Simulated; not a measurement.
# Simulated STM of Rh(110)-(1x3)-Mn surface alloy, part 3 of 3

Wanted: filled- and empty-state images of Rh(110)-(1x3)-Mn surface alloy.

Plane-wave DFT, PBE, built-in PAW (the session's first sound run).

So far, work function, upper face (eV): step 2 (relaxation, PBE) 4.37; step 3 (images and spectra, PBE) 4.37; step 4 (another functional: hamiltonian.xc = "lda") 4.73; step 5 (another functional: hamiltonian.xc = "r2scan") 4.28.

## 6. A changed input

This step: plane-wave DFT, PBE, built-in PAW; Tersoff-Hamann images.

A run with a changed input: it repeats the earlier run that gave the images with kpoints.mp_grid.grid from [6, 22, 1] to [2, 6, 1]; its output block differs too.

File input.yaml:

```yaml
crystal:
  lattice:
    - [11.4, 0.0, 0.0]
    - [0.0, 2.6870057685, 0.0]
    - [0.0, 0.0, 22.674011537]
  atoms:
    - { symbol: Rh, position: [1.7e-09, 0.0, 0.374878525] }
    - { symbol: Rh, position: [0.3333333317, 0.0, 0.374878525] }
    - { symbol: Rh, position: [0.6666666667, 0.0, 0.374878525] }
    - { symbol: Rh, position: [0.1666666667, 0.5, 0.4341315108] }
    - { symbol: Rh, position: [0.5000000017, 0.5, 0.4341315108] }
    - { symbol: Rh, position: [0.8333333317, 0.5, 0.4341315108] }
    - { symbol: Rh, position: [0.0001298589, 0.0, 0.4915868864] }
    - { symbol: Rh, position: [0.3332034744, 0.0, 0.4915868864] }
    - { symbol: Rh, position: [0.6666666667, 0.0, 0.4923353459] }
    - { symbol: Rh, position: [0.1666666667, 0.5, 0.5559940945] }
    - { symbol: Rh, position: [0.5038692779, 0.5, 0.5574279023] }
    - { symbol: Rh, position: [0.8294640555, 0.5, 0.5574279023] }
    - { symbol: Rh, position: [-0.0010178659, 0.0, 0.6077581772] }
    - { symbol: Rh, position: [0.3343511993, 0.0, 0.6077581772] }
    - { symbol: Mn, position: [0.6666666667, 0.0, 0.6072051896], spin: 3.5 }
magnetization:
  spin_polarized: true
kpoints:
  mp_grid: { grid: [2, 6, 1] }
hamiltonian:
  xc: pbe
scf:
  occupations: { method: fermi_dirac, width: 0.05 }
  convergence: { dr2_threshold: 1.0e-09 }
  n_extra_bands: 30
efield:
  axis: 3
  dipole_correction: true
  ramp_position: 0.97
  ramp_width: 0.06
output:
  band_densities: [{ e_range: [-0.4, 0] }, { e_range: [0, 0.4] }]
  write_potential: true
  write_density: true
  volumetric_format: npy
```

Launch:

```console
> dft run input.yaml --threads 8 --pin off --max-ram 12288MiB --backend cpu --events-out ev --progress --plain --runs-dir out
```

Run time: 1.8 min. Hardware: 8 threads of Arm Neoverse N1, shared host; peak memory 4.6 GiB.

```
                                                     quantity  this run  earlier run  difference
                               work function, upper face (eV)     4.358        4.368      -0.010
                               work function, lower face (eV)     4.541        4.537      0.0043
                                dipole along the normal (e·Å)   0.03103      0.02858      0.0025
                                            total moment (μB)     1.655        2.321       -0.67
                               decay constant at -0.4 V (Å⁻¹)     1.163        1.172     -0.0089
               corrugation at -0.4 V, setpoint from 3.5 Å (Å)    0.3050       0.3419      -0.037
corrugation at -0.4 V, setpoint from 3.5 Å, polarised tip (Å)    0.3477       0.3625      -0.015
                               decay constant at +0.4 V (Å⁻¹)     1.068        1.069     -0.0011
               corrugation at +0.4 V, setpoint from 3.5 Å (Å)    0.7373       0.5044        0.23
```

What moves beyond 0.01 in its unit (for the dipole 0.5 % and 5e-5 e·Å, for corrugations under 0.1 Å a tenth of their size): total moment (-0.666 μB), corrugation at +0.4 V, setpoint from 3.5 Å (+0.233 Å), dipole along the normal (+0.00246 e·Å), corrugation at -0.4 V, setpoint from 3.5 Å (-0.0368 Å) and corrugation at -0.4 V, setpoint from 3.5 Å, polarised tip (-0.0148 Å), among others.

The change shows in the results, which are not taken further.

## 7. The same run with other settings

This step: plane-wave DFT, PBE, built-in PAW; Tersoff-Hamann images, but for the change named below.

Another changed input: it repeats the earlier run that gave the images with hamiltonian.dispersion to d4 and kpoints.mp_grid.shift to [0.5, 0.5, 0.0]; its output block differs too.

Changes to input.yaml since step 6:

```diff
@@ -24,5 +24,6 @@
 kpoints:
-  mp_grid: { grid: [2, 6, 1] }
+  mp_grid: { grid: [6, 22, 1], shift: [0.5, 0.5, 0.0] }
 hamiltonian:
   xc: pbe
+  dispersion: d4
 scf:
```

Elapsed: 9 min, on 8 threads; peak memory 8.9 GiB; 71 min of CPU time.

This step gave:

```
energy at zero smearing        : -93539.1093 eV
total moment                   : 2.287 μB
work function, upper face      : 4.369 eV
work function, lower face      : 4.537 eV
dipole along the normal        : 0.02854 e·Å
decay constant at -0.4 V       : 1.171 Å⁻¹
decay constant at +0.4 V       : 1.072 Å⁻¹
step between the vacuum levels : -0.1686 eV
```

Tip height over the top atom over a1 and a2. Constant current at the density 3.070e-05 e/Å^3, sample bias -0.4 V.

Ten even steps from '_' (3.31 Å) to '@' (3.64 Å):
```
@@@@##++====**%%@@@@@@%%++::__..--++++==::....--**%%@@
@@@@##++--==++%%@@@@@@##++::__..--++++==::....--**%%@@
@@@@##++----++##@@@@@@##++::__..--++++==::__..--**%%@@
@@@@##++----++##@@@@@@##++::__..--++++==::____--**%%@@
@@@@##++----++##@@@@@@##==..__..--==++==::____--**%%@@
@@%%##==::--++##@@@@@@##==..__..--==++==::____--**%%@@
@@%%##==::::==##@@@@@@##==..__..--==++==::____::++%%@@
@@%%##==::::==##%%@@@@##==..__..--==++==::____::++%%@@
@@%%##==::::==##%%@@%%##==..__..--==++==::____::++%%@@
@@%%##==::::==##%%@@@@##==..__..--==++==::____::++%%@@
@@%%##==::::==##@@@@@@##==..__..--==++==::____::++%%@@
@@%%##==::--++##@@@@@@##==..__..--==++==::____--**%%@@
@@@@##++----++##@@@@@@##==..__..--==++==::____--**%%@@
@@@@##++----++##@@@@@@##++::__..--++++==::____--**%%@@
@@@@##++----++##@@@@@@##++::__..--++++==::__..--**%%@@
@@@@##++--==++%%@@@@@@##++::__..--++++==::....--**%%@@
@@@@##++====**%%@@@@@@%%++::__..--++++==::....--**%%@@
@@@@##++====**%%@@@@@@%%++::__..--++++==::....--**%%@@
```
Columns: a1 from 0 to 0.975; rows upwards: a2 from 0 to 0.944.

Tip height over the top atom over a1 and a2. Constant current at the density 3.310e-05 e/Å^3, sample bias -0.4 V, tip polarisation 0.4 along the up spin.

Ten even steps from '0' (3.29 Å) to '9' (3.63 Å):
```
998544689997411256764113589
997544689997410256764102589
997533589997410256764102589
997533579997410256763102589
997533579987410246763102579
997533579986310246653102579
997423579986300246653102579
997422579986300246653001579
997422579986300246653001579
997422579986300246653001579
997423579986300246653102579
997533579986310246653102579
997533579987410246763102579
997533579997410256763102589
997533589997410256764102589
997544689997410256764102589
998544689997411256764113589
998544689997411257764113689
```
Columns: a1 from 0 to 0.975; rows upwards: a2 from 0 to 0.944.

Tip height over the top atom over a1 and a2. Constant current at the density 5.107e-05 e/Å^3, sample bias +0.4 V.

Values in Å, 12 rows by 16 columns, each cell a mean:
```
3.59 3.44 3.24 3.26 3.47 3.60 3.62 3.53 3.47 3.50 3.57 3.55 3.48 3.48 3.57 3.63
3.59 3.43 3.23 3.25 3.46 3.60 3.61 3.53 3.46 3.50 3.56 3.55 3.48 3.48 3.56 3.62
3.57 3.42 3.21 3.24 3.45 3.59 3.60 3.52 3.46 3.50 3.56 3.55 3.48 3.47 3.55 3.61
3.56 3.41 3.20 3.22 3.44 3.58 3.59 3.51 3.45 3.50 3.56 3.54 3.47 3.46 3.55 3.60
3.55 3.39 3.19 3.21 3.43 3.57 3.59 3.51 3.45 3.49 3.56 3.54 3.47 3.46 3.54 3.59
3.55 3.39 3.18 3.20 3.42 3.56 3.58 3.51 3.45 3.49 3.56 3.54 3.47 3.46 3.54 3.59
3.55 3.39 3.19 3.21 3.42 3.56 3.58 3.51 3.45 3.49 3.56 3.54 3.47 3.46 3.54 3.59
3.56 3.40 3.19 3.22 3.43 3.57 3.59 3.51 3.45 3.49 3.56 3.54 3.47 3.46 3.54 3.60
3.57 3.41 3.21 3.23 3.45 3.58 3.60 3.52 3.46 3.50 3.56 3.55 3.48 3.47 3.55 3.61
3.58 3.43 3.22 3.24 3.46 3.59 3.61 3.53 3.46 3.50 3.56 3.55 3.48 3.47 3.56 3.62
3.59 3.44 3.24 3.26 3.47 3.60 3.62 3.53 3.47 3.50 3.57 3.55 3.48 3.48 3.57 3.63
3.59 3.44 3.24 3.26 3.47 3.60 3.62 3.54 3.47 3.51 3.57 3.55 3.48 3.48 3.57 3.63
```
Columns: a1 from 0 to 0.975; rows upwards: a2 from 0 to 0.944.

Tip height over the top atom over a1 and a2. Constant current at the density 5.584e-05 e/Å^3, sample bias +0.4 V, tip polarisation 0.4 along the up spin.

Values in Å, 12 rows by 16 columns, each cell a mean:
```
3.56 3.42 3.23 3.25 3.45 3.58 3.59 3.52 3.48 3.55 3.62 3.61 3.52 3.48 3.55 3.60
3.56 3.41 3.22 3.24 3.44 3.57 3.59 3.52 3.48 3.55 3.62 3.60 3.52 3.48 3.55 3.60
3.55 3.40 3.21 3.23 3.43 3.56 3.58 3.51 3.47 3.54 3.62 3.60 3.51 3.47 3.54 3.59
3.54 3.38 3.19 3.21 3.41 3.55 3.57 3.50 3.47 3.54 3.61 3.60 3.51 3.47 3.53 3.58
3.53 3.37 3.18 3.20 3.40 3.54 3.56 3.49 3.46 3.54 3.61 3.59 3.51 3.46 3.52 3.57
3.52 3.37 3.17 3.19 3.40 3.53 3.56 3.49 3.46 3.53 3.61 3.59 3.50 3.46 3.52 3.56
3.53 3.37 3.18 3.20 3.40 3.54 3.56 3.49 3.46 3.54 3.61 3.59 3.51 3.46 3.52 3.57
3.53 3.38 3.19 3.21 3.41 3.54 3.57 3.50 3.47 3.54 3.61 3.59 3.51 3.47 3.52 3.57
3.54 3.39 3.20 3.22 3.42 3.56 3.58 3.51 3.47 3.54 3.62 3.60 3.51 3.47 3.53 3.58
3.55 3.41 3.22 3.24 3.43 3.57 3.58 3.51 3.48 3.55 3.62 3.60 3.52 3.48 3.54 3.59
3.56 3.42 3.23 3.25 3.45 3.57 3.59 3.52 3.48 3.55 3.62 3.61 3.52 3.48 3.55 3.60
3.57 3.42 3.23 3.25 3.45 3.58 3.60 3.52 3.48 3.55 3.62 3.61 3.52 3.48 3.55 3.60
```
Columns: a1 from 0 to 0.975; rows upwards: a2 from 0 to 0.944.

```
                                                     quantity  this run  earlier run  difference
                               work function, upper face (eV)     4.369        4.368      0.0011
                               work function, lower face (eV)     4.537        4.537      8.4e-4
                                dipole along the normal (e·Å)   0.02854      0.02858     -3.6e-5
                                            total moment (μB)     2.287        2.321      -0.034
                               decay constant at -0.4 V (Å⁻¹)     1.171        1.172     -5.4e-4
               corrugation at -0.4 V, setpoint from 3.5 Å (Å)    0.3266       0.3419      -0.015
corrugation at -0.4 V, setpoint from 3.5 Å, polarised tip (Å)    0.3450       0.3625      -0.017
                               decay constant at +0.4 V (Å⁻¹)     1.072        1.069      0.0030
               corrugation at +0.4 V, setpoint from 3.5 Å (Å)    0.5122       0.5044      0.0078
```

What moves beyond 0.01 in its unit (for the dipole 0.5 % and 5e-5 e·Å, for corrugations under 0.1 Å a tenth of their size): corrugation at -0.4 V, setpoint from 3.5 Å, polarised tip (-0.0175 Å), total moment (-0.0341 μB) and corrugation at -0.4 V, setpoint from 3.5 Å (-0.0152 Å).

## 8. Outcome

```json
{"work function": "4.37 eV", "filled states, sample bias -0.05 V, setpoint the mean density at 3.5 Å": "corrugation 0.43 Å, highest over Rh", "filled states, sample bias -0.4 V, setpoint the mean density at 3.5 Å": "corrugation 0.34 Å, highest over Rh", "filled states, sample bias -1.2 V, setpoint the mean density at 3.5 Å": "corrugation 0.23 Å, highest over Rh", "empty states, sample bias +0.05 V, setpoint the mean density at 3.5 Å": "corrugation 0.47 Å, highest 0.8 Å off the nearest upper atom (Rh)", "empty states, sample bias +0.4 V, setpoint the mean density at 3.5 Å": "corrugation 0.50 Å, highest over Rh", "empty states, sample bias +1.2 V, setpoint the mean density at 3.5 Å": "corrugation 0.27 Å, highest over Rh"}
```

What this shows: The bright spots lie over Rh in the filled states and over a point to the side of Rh or, by bias and height, over Rh in the empty states, with corrugations from 0.23 to 0.50 Å. Between 3 and 5 Å the density falls as exp(−2κz) with κ from 1.02 to 1.20 Å⁻¹, so the current drops by a factor of 7.7 to 11 per ångström. A spin-polarised tip changes the corrugation; over all biases run the largest change is from 0.23 to 0.31 Å. Windows of 0.1 eV or less hold few states of the mesh, so their images are sensitive to sampling. The Tersoff-Hamann model takes an s-wave tip and leaves out forces between tip and sample. The in-plane cell was held at the value typed in, not relaxed. The magnetic order is the one reached from the typed start; other orders were not compared. Spin-orbit coupling is left out, which matters for the bands of elements this heavy.

[Logs are printed without paths, hosts, clocks, repeated set-up lines and the standing remarks that a program may print on its own settings, such as how far it seeks lower states.]

[Hosts, paths, dates, database ids (printed as entryN), source tags and the programs' standing remarks are cut or masked in the printed files.]
